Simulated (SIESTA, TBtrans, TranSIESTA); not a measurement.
# C chain with one bond drawn out by 1.4 Å: electron transport, part 3 of 4

Aim: the current through C chain with one bond drawn out by 1.4 Å as the bias grows, with the potential solved under bias. The current runs along the third cell vector; the first and last atoms are layers of the leads.

SIESTA 5.4.2, TranSIESTA 5.4.2 and TBtrans 5.4.2; PBEsol, numerical atomic orbitals (SZP), PseudoDojo norm-conserving files converted to PSML; Green functions with half-infinite leads (the session's first sound run).

So far, transmission at the Fermi level: step 4 (T(E) at 0 V) 0.0292. Also open channels of the lead: step 4 2.00.

## (6) Transmission and current under bias, bias -0.3 V

This step: PBEsol, numerical atomic orbitals (SZP), PseudoDojo norm-conserving files converted to PSML; open system by non-equilibrium Green functions (TBtrans 5.4.2).

The transmission is formed anew from the Hamiltonian under bias, and the current is its integral weighted by the difference of the leads' Fermi functions.

Contents of TBT.fdf:

```
TS.Voltage -0.3 eV
%block TBT.k
  1 0 0 0.0
  0 1 0 0.0
  0 0 1 0.0
%endblock TBT.k
%block TBT.Contour.line
  from -2.0125 eV to 2.0125 eV
  delta 0.025 eV
  method mid-rule
%endblock TBT.Contour.line
TBT.T.Bulk true
TBT.DOS.Gf true
TBT.T.Eig 3
TBT.Elecs.Eta 0.0001 eV
TBT.DOS.A true
TBT.Current.Orb true
%include DEV.fdf
```

Launch:

```
> OMP_NUM_THREADS=1 mpirun -n 2 tbtrans TBT.fdf > main.tbt-0.3.out
```

Output:

```text
[set-up: chosen lines alone; mixer, timer, moment and ruler lines and repeats of a warning are left out throughout]
                           *  WELCOME TO TBtrans  *
reinit: Reading from file TBT.fdf
reinit: System Label: DEV
tbt: Number of transport k-points = 1
tbt: Electronic temperature (reference)             =  300.0000 K
tbt: Voltage                                        =   -0.3000 Volts
tbt:           >> Electrodes <<
tbt: >> Left
tbt:   Chemical shift                               =   -0.150000 eV
tbt:   Electronic temperature                       =  300.000000 K
tbt:   Electrode self-energy imaginary Eta          =  0.1000E-03 eV
tbt: >> Right
tbt:   Chemical shift                               =    0.150000 eV
tbt:   Electronic temperature                       =  300.000000 K
tbt:   Electrode self-energy imaginary Eta          =  0.1000E-03 eV
ts:              >> TBtrans contour <<
 Left principal cell is perfect!
 Right principal cell is perfect!
Region (4): [A]-device
  [ 7 -- 10 ]
  [ 1 -- 6 ]
  [ 7 -- 9 ]
  [ 11 -- 16 ]
  [ 8 -- 10 ]
Region (2): [TRI] device region
tbt: [memory] sum of electrode and sparse: 503.258 kB
tbt: Estimated file size of DEV.TBT.nc: 919.680 kB
[...]
Currents (ensure entire Fermi function window):
Left -> Right, V [V] / I [A]: -.300000     V / -.352121E-06 A
Left -> Right, V [V] / P [W]: -.300000     V / -.537077E-07 W
```

Elapsed: 2.2 s, on 2 MPI ranks of Arm Neoverse V1, shared host; peak memory 0.18 GiB.

Numbers from this step:

| Item | Value |
| --- | --- |
| transmission at the Fermi level | 0.03031 |
| current | -7.04e-7 A, both spins |

One spin; bias -0.3 V. Table of transmission by energy, zero at the mean Fermi level:

energy (eV), transmission and a bar from the least value:
```
   -2.000     0.0106 
   -1.800     0.0125 ##
   -1.600     0.0146 ####
   -1.400     0.0167 ######
   -1.200     0.0189 ########
   -1.000     0.0210 ##########
   -0.800     0.0231 ############
   -0.600     0.0250 ##############
   -0.400     0.0269 ###############
   -0.200     0.0287 #################
    0.000     0.0303 ##################
    0.200     0.0318 ####################
    0.400     0.0332 #####################
    0.600     0.0346 ######################
    0.800     0.0358 ########################
    1.000     0.0370 #########################
    1.200     0.0381 ##########################
    1.400     0.0393 ###########################
    1.600     0.0404 ############################
    1.800     0.0415 #############################
    2.000     0.0426 ##############################
```

The current is -0.704 μA for both spins, so I/V is 0.0303 G0. TBtrans prints one spin, half of that. By hand: Landauer's sum over the window from -0.15 to 0.15 eV: T at five even points is 0.0291, 0.0297, 0.0303, 0.0309, 0.0315, Simpson's rule gives a mean of 0.0303, and I ≈ 77.48 µS × 0.0303 × -0.3 V = -0.704 μA, with sharp Fermi edges.

## (7) Self-consistent junction under bias, bias -0.6 V

This step: PBEsol, numerical atomic orbitals (SZP), PseudoDojo norm-conserving files converted to PSML; open system by non-equilibrium Green functions (TranSIESTA 5.4.2).

The bias moves on to -0.6 V from the last converged density.

Contents of DEV.fdf:

```
SystemLabel DEV
NumberOfAtoms 16
NumberOfSpecies 1
%block ChemicalSpeciesLabel
  1 6 C
%endblock ChemicalSpeciesLabel
LatticeConstant 1.0 Ang
%block LatticeVectors
  9.000000 0.000000 0.000000
  0.000000 9.000000 0.000000
  0.000000 0.000000 21.880000
%endblock LatticeVectors
AtomicCoordinatesFormat Ang
%block AtomicCoordinatesAndAtomicSpecies
  4.500000 4.500000 0.640000 1
  4.500000 4.500000 1.920000 1
  4.500000 4.500000 3.200000 1
  4.500000 4.500000 4.480000 1
  4.500000 4.500000 5.760000 1
  4.500000 4.500000 7.040000 1
  4.500000 4.500000 8.320000 1
  4.500000 4.500000 9.600000 1
  4.500000 4.500000 12.280000 1
  4.500000 4.500000 13.560000 1
  4.500000 4.500000 14.840000 1
  4.500000 4.500000 16.120000 1
  4.500000 4.500000 17.400000 1
  4.500000 4.500000 18.680000 1
  4.500000 4.500000 19.960000 1
  4.500000 4.500000 21.240000 1
%endblock AtomicCoordinatesAndAtomicSpecies
XC.Functional GGA
XC.Authors PBEsol
PAO.BasisSize SZP
PAO.EnergyShift 0.01 Ry
PAO.SplitNorm 0.15
Mesh.Cutoff 250 Ry
ElectronicTemperature 300 K
Spin non-polarized
MaxSCFIterations 120
SCF.MustConverge true
SCF.DM.Tolerance 0.002
SCF.H.Tolerance 0.03 eV
TS.SCF.DM.Tolerance 0.0001
TS.SCF.H.Tolerance 3.675e-04 Ry
SCF.Mixer.Method Pulay
SCF.Mixer.Weight 0.1
SCF.Mixer.History 4
WriteMullikenPop 1
%block kgrid.MonkhorstPack
  1 0 0 0.0
  0 1 0 0.0
  0 0 7 0.0
%endblock kgrid.MonkhorstPack
%block TS.Elecs
  Left
  Right
%endblock TS.Elecs
%block TS.Elec.Left
  HS ELEC.TSHS
  chemical-potential Left
  semi-inf-direction -A3
  electrode-position 1
  bulk true
  Eta 0.0001 eV
  Out-of-core true
  tbt.Out-of-core false
%endblock TS.Elec.Left
%block TS.Elec.Right
  HS ELEC.TSHS
  chemical-potential Right
  semi-inf-direction +A3
  electrode-position end -1
  bulk true
  Eta 0.0001 eV
  Out-of-core true
  tbt.Out-of-core false
%endblock TS.Elec.Right
%block TS.ChemPots
  Left
  Right
%endblock TS.ChemPots
%block TS.ChemPot.Left
  mu V/2
  contour.eq
    begin
      C-Left
      T-Left
    end
%endblock TS.ChemPot.Left
%block TS.Contour.C-Left
  part circle
  from -30.0 eV + V/2 to -10 kT + V/2
  points 25
  method g-legendre
%endblock TS.Contour.C-Left
%block TS.Contour.T-Left
  part tail
  from prev to inf
  points 10
  method g-fermi
%endblock TS.Contour.T-Left
%block TS.ChemPot.Right
  mu -V/2
  contour.eq
    begin
      C-Right
      T-Right
    end
%endblock TS.ChemPot.Right
%block TS.Contour.C-Right
  part circle
  from -30.0 eV - V/2 to -10 kT - V/2
  points 25
  method g-legendre
%endblock TS.Contour.C-Right
%block TS.Contour.T-Right
  part tail
  from prev to inf
  points 10
  method g-fermi
%endblock TS.Contour.T-Right
TS.Elecs.Neglect.Principal true
TS.Contours.Eq.Pole 2.5 eV
%block TS.Contours.nEq
  neq
%endblock TS.Contours.nEq
%block TS.Contour.nEq.neq
  part line
  from -|V|/2 - 5 kT to |V|/2 + 5 kT
  delta 0.02 eV
  method mid-rule
%endblock TS.Contour.nEq.neq
SaveElectrostaticPotential true
DM.UseSaveDM true
SolutionMethod transiesta
TS.Voltage -0.6 eV
TS.SCF.dQ.Converge false
TS.Contours.nEq.Eta 0.005 eV
```

Launch:

```
> OMP_NUM_THREADS=1 mpirun -n 2 siesta DEV.fdf > main.scf-0.6.out
```

Output:

```text
[...]
initatomlists: Number of atoms, orbitals, and projectors:     16   144   128
siesta: k-grid: Number of k-points = 4
ts: Voltage                                         =   -0.6000 Volts
Attempting to read DM, EDM from TSDE file... Succeeded...
InitMesh: MESH = 90 x 90 x 216 = 1749600
[...]
iscf     Eharris(eV)        E_KS(eV)     FreeEng(eV)     dDmax    Ef(eV) dHmax(eV)
[...]
ts-scf:   27    -3702.993988    -3702.993407    -3702.993407  0.000102 -7.408531  0.001904
ts-q:    15.030    22.868     1.034    22.868     1.039 -0.326E-01
[...]
ts-q:    15.029    22.868     1.035    22.868     1.039 -0.327E-01
ts-scf:   30    -3702.996231    -3702.996137    -3702.996137  0.000068 -7.408531  0.001593
[...]
SCF Convergence by DM+H criterion
max |DM_out - DM_in|         :     0.0000677362
max |H_out - H_in|      (eV) :     0.0015932732
     Q(TS) - Q(dev)          :    -0.0326608975
SCF cycle converged after 30 iterations
Total charge                  [Q]  :     63.96734
Excess charge                [dQ]  : -3.26609E-02
siesta:         Total =   -2561.497025
siesta:         Fermi =      -7.408531
dhscf: Vacuum level (max, mean) =    0.341739    0.033968 eV
Job completed
```

Wall time 25 s (2 MPI ranks); peak memory 0.53 GiB.

Electrostatic, mean over the points within 1.5 Å of the atoms' projections. Table of potential energy less that at 0 V, bias -0.6 V by z:

z (Å), potential energy less that at 0 V, bias -0.6 V (eV) and a bar from the least value:
```
      0.0     -0.300 ##
      0.5     -0.291 ##
      1.0     -0.283 ###
      1.5     -0.274 ###
      2.0     -0.266 ###
      2.5     -0.259 ####
      3.0     -0.252 ####
      3.5     -0.245 ####
      4.0     -0.239 #####
      4.5     -0.234 #####
      5.0     -0.231 #####
      5.5     -0.229 #####
      6.0     -0.229 #####
      6.5     -0.236 #####
      7.0     -0.255 ####
      7.5     -0.276 ###
      8.0     -0.285 ##
      8.5     -0.287 ##
      9.0     -0.269 ###
      9.5     -0.287 ##
     10.0     -0.337 
     10.5     -0.271 ###
     11.0     -0.216 ######
     11.5     -0.209 ######
     12.0     -0.064 #############
     12.5      0.226 ###########################
     13.0      0.222 ##########################
     13.5      0.174 ########################
     14.0      0.190 #########################
     14.5      0.195 #########################
     15.0      0.194 #########################
     15.5      0.196 #########################
     16.0      0.200 #########################
     16.5      0.204 ##########################
     17.0      0.211 ##########################
     17.5      0.219 ##########################
     18.0      0.228 ###########################
     18.5      0.238 ###########################
     19.0      0.248 ############################
     19.5      0.258 ############################
     20.0      0.267 #############################
     20.5      0.277 #############################
     21.0      0.287 ##############################
     21.5      0.296 ##############################
```

The open region is not held to a fixed charge; it ends 0.033 electron under neutrality, which can shift levels.

## (8) Transmission and current under bias, bias -0.6 V

This step: PBEsol, numerical atomic orbitals (SZP), PseudoDojo norm-conserving files converted to PSML; open system by non-equilibrium Green functions (TBtrans 5.4.2).

Changes to TBT.fdf since step 6:

```diff
@@ -1,2 +1,2 @@
-TS.Voltage -0.3 eV
+TS.Voltage -0.6 eV
 %block TBT.k
```

Launch:

```
> OMP_NUM_THREADS=1 mpirun -n 2 tbtrans TBT.fdf > main.tbt-0.6.out
```

Output:

```text
[set-up: chosen lines alone; mixer, timer, moment and ruler lines and repeats of a warning are left out throughout]
                           *  WELCOME TO TBtrans  *
reinit: Reading from file TBT.fdf
reinit: System Label: DEV
tbt: Number of transport k-points = 1
tbt: Electronic temperature (reference)             =  300.0000 K
tbt: Voltage                                        =   -0.6000 Volts
tbt:           >> Electrodes <<
tbt: >> Left
tbt:   Chemical shift                               =   -0.300000 eV
tbt:   Electronic temperature                       =  300.000000 K
[...]
tbt:   Electronic temperature                       =  300.000000 K
tbt:   Electrode self-energy imaginary Eta          =  0.1000E-03 eV
ts:              >> TBtrans contour <<
 Left principal cell is perfect!
 Right principal cell is perfect!
Region (4): [A]-device
  [ 7 -- 10 ]
  [ 1 -- 6 ]
  [ 7 -- 9 ]
  [ 11 -- 16 ]
  [ 8 -- 10 ]
Region (2): [TRI] device region
tbt: [memory] sum of electrode and sparse: 503.258 kB
tbt: Estimated file size of DEV.TBT.nc: 919.680 kB
[...]
Currents (ensure entire Fermi function window):
Left -> Right, V [V] / I [A]: -.600000     V / -.735903E-06 A
Left -> Right, V [V] / P [W]: -.600000     V / -.226851E-06 W
```

Run time: 2.2 s. Hardware: 2 MPI ranks; peak memory 0.19 GiB.

One spin; bias -0.6 V. The transmission by energy, zero at the mean Fermi level:

| energy (eV) | transmission |
| --- | --- |
| -2.000 | 0.0115 |
| -1.900 | 0.0125 |
| -1.800 | 0.0135 |
| -1.700 | 0.0146 |
| -1.600 | 0.0157 |
| -1.500 | 0.0167 |
| -1.400 | 0.0178 |
| -1.300 | 0.0189 |
| -1.200 | 0.0200 |
| -1.100 | 0.0211 |
| -1.000 | 0.0222 |
| -0.900 | 0.0232 |
| -0.800 | 0.0243 |
| -0.700 | 0.0253 |
| -0.600 | 0.0263 |
| -0.500 | 0.0273 |
| -0.400 | 0.0282 |
| -0.300 | 0.0291 |
| -0.200 | 0.0300 |
| -0.100 | 0.0309 |
| 0.000 | 0.0317 |
| 0.100 | 0.0325 |
| 0.200 | 0.0333 |
| 0.300 | 0.0340 |
| 0.400 | 0.0347 |
| 0.500 | 0.0354 |
| 0.600 | 0.0361 |
| 0.700 | 0.0368 |
| 0.800 | 0.0374 |
| 0.900 | 0.0380 |
| 1.000 | 0.0386 |
| 1.100 | 0.0392 |
| 1.200 | 0.0398 |
| 1.300 | 0.0404 |
| 1.400 | 0.0410 |
| 1.500 | 0.0416 |
| 1.600 | 0.0422 |
| 1.700 | 0.0427 |
| 1.800 | 0.0433 |
| 1.900 | 0.0439 |
| 2.000 | 0.0445 |

The current is -1.47 μA for both spins, so I/V is 0.0317 G0. TBtrans prints one spin, half of that.

## (9) Self-consistent junction under bias, bias -0.9 V

This step: PBEsol, numerical atomic orbitals (SZP), PseudoDojo norm-conserving files converted to PSML; open system by non-equilibrium Green functions (TranSIESTA 5.4.2).

The bias moves on to -0.9 V from the last converged density.

Changes to DEV.fdf since step 7:

```diff
@@ -136,3 +136,3 @@
 SolutionMethod transiesta
-TS.Voltage -0.6 eV
+TS.Voltage -0.9 eV
 TS.SCF.dQ.Converge false
```

Launch:

```
> OMP_NUM_THREADS=1 mpirun -n 2 siesta DEV.fdf > main.scf-0.9.out
```

Output:

```text
[...]
initatomlists: Number of atoms, orbitals, and projectors:     16   144   128
siesta: k-grid: Number of k-points = 4
ts: Voltage                                         =   -0.9000 Volts
Attempting to read DM, EDM from TSDE file... Succeeded...
InitMesh: MESH = 90 x 90 x 216 = 1749600
[...]
iscf     Eharris(eV)        E_KS(eV)     FreeEng(eV)     dDmax    Ef(eV) dHmax(eV)
[...]
ts-scf:   30    -3702.990095    -3702.989924    -3702.989924  0.000148 -7.408531  0.001345
ts-q:    15.027    22.868     1.025    22.868     1.046 -0.379E-01
[...]
ts-q:    15.027    22.868     1.025    22.868     1.046 -0.380E-01
ts-scf:   33    -3702.989324    -3702.989183    -3702.989183  0.000025 -7.408531  0.001267
[...]
SCF Convergence by DM+H criterion
max |DM_out - DM_in|         :     0.0000252278
max |H_out - H_in|      (eV) :     0.0012667650
     Q(TS) - Q(dev)          :    -0.0379882287
SCF cycle converged after 33 iterations
Total charge                  [Q]  :     63.96201
Excess charge                [dQ]  : -3.79882E-02
siesta:         Total =   -2561.490072
siesta:         Fermi =      -7.408531
dhscf: Vacuum level (max, mean) =    0.492343    0.024212 eV
Job completed
```

Run time: 27 s. Hardware: 2 MPI ranks; peak memory 0.54 GiB.

Electrostatic, mean over the points within 1.5 Å of the atoms' projections. The potential energy less that at 0 V, bias -0.9 V by z:

| z (Å) | potential energy less that at 0 V, bias -0.9 V (eV) |
| --- | --- |
| 0 | -0.450 |
| 1 | -0.425 |
| 2 | -0.403 |
| 3 | -0.383 |
| 4 | -0.367 |
| 5 | -0.359 |
| 6 | -0.366 |
| 7 | -0.419 |
| 8 | -0.455 |
| 9 | -0.407 |
| 10 | -0.503 |
| 11 | -0.327 |
| 12 | -0.0963 |
| 13 | 0.332 |
| 14 | 0.309 |
| 15 | 0.318 |
| 16 | 0.316 |
| 17 | 0.326 |
| 18 | 0.349 |
| 19 | 0.376 |
| 20 | 0.404 |
| 21 | 0.431 |

The open region is not held to a fixed charge; it ends 0.038 electron under neutrality, which can shift levels.

## (10) The series together

Results by setting:

| bias (V) | excess charge of the open region (e) |
| --- | --- |
| -0.9 | -0.038 |
| -0.6 | -0.0327 |
| -0.3 | -0.0269 |

The runs together. Potential energy less that at 0 V against z:

| z (Å) | -0.9 (eV) | -0.6 (eV) | -0.3 (eV) |
| --- | --- | --- | --- |
| 0.0 | -0.450 | -0.300 | -0.150 |
| 0.5 | -0.437 | -0.291 | -0.145 |
| 1.0 | -0.425 | -0.283 | -0.141 |
| 1.5 | -0.414 | -0.274 | -0.137 |
| 2.0 | -0.403 | -0.266 | -0.132 |
| 2.5 | -0.392 | -0.259 | -0.128 |
| 3.0 | -0.383 | -0.252 | -0.125 |
| 3.5 | -0.374 | -0.245 | -0.121 |
| 4.0 | -0.367 | -0.239 | -0.118 |
| 4.5 | -0.362 | -0.234 | -0.115 |
| 5.0 | -0.359 | -0.231 | -0.112 |
| 5.5 | -0.359 | -0.229 | -0.111 |
| 6.0 | -0.366 | -0.229 | -0.110 |
| 6.5 | -0.382 | -0.236 | -0.112 |
| 7.0 | -0.419 | -0.255 | -0.119 |
| 7.5 | -0.458 | -0.276 | -0.130 |
| 8.0 | -0.455 | -0.285 | -0.137 |
| 8.5 | -0.432 | -0.287 | -0.140 |
| 9.0 | -0.407 | -0.269 | -0.133 |
| 9.5 | -0.439 | -0.287 | -0.141 |
| 10.0 | -0.503 | -0.337 | -0.157 |
| 10.5 | -0.404 | -0.271 | -0.123 |
| 11.0 | -0.327 | -0.216 | -0.0952 |
| 11.5 | -0.321 | -0.209 | -0.0891 |
| 12.0 | -0.0963 | -0.0638 | -0.0202 |
| 12.5 | 0.345 | 0.226 | 0.114 |
| 13.0 | 0.332 | 0.222 | 0.113 |
| 13.5 | 0.263 | 0.174 | 0.0911 |
| 14.0 | 0.309 | 0.190 | 0.0982 |
| 14.5 | 0.326 | 0.195 | 0.0990 |
| 15.0 | 0.318 | 0.194 | 0.0970 |
| 15.5 | 0.316 | 0.196 | 0.0976 |
| 16.0 | 0.316 | 0.200 | 0.0992 |
| 16.5 | 0.319 | 0.204 | 0.102 |
| 17.0 | 0.326 | 0.211 | 0.105 |
| 17.5 | 0.337 | 0.219 | 0.109 |
| 18.0 | 0.349 | 0.228 | 0.114 |
| 18.5 | 0.362 | 0.238 | 0.119 |
| 19.0 | 0.376 | 0.248 | 0.124 |
| 19.5 | 0.390 | 0.258 | 0.128 |
| 20.0 | 0.404 | 0.267 | 0.133 |
| 20.5 | 0.418 | 0.277 | 0.138 |
| 21.0 | 0.431 | 0.287 | 0.143 |
| 21.5 | 0.444 | 0.296 | 0.148 |

[end of part 3 of 4]

[Logs are printed without paths, hosts, clocks, repeated set-up lines and the standing remarks that a program may print on its own settings, such as how far it seeks lower states.]

[Hosts, paths, dates, database ids (printed as entryN), source tags and the programs' standing remarks are cut or masked in the printed files.]

[The hand estimate by Mott's formula is printed only where it lies within 25 % of the full integral.]
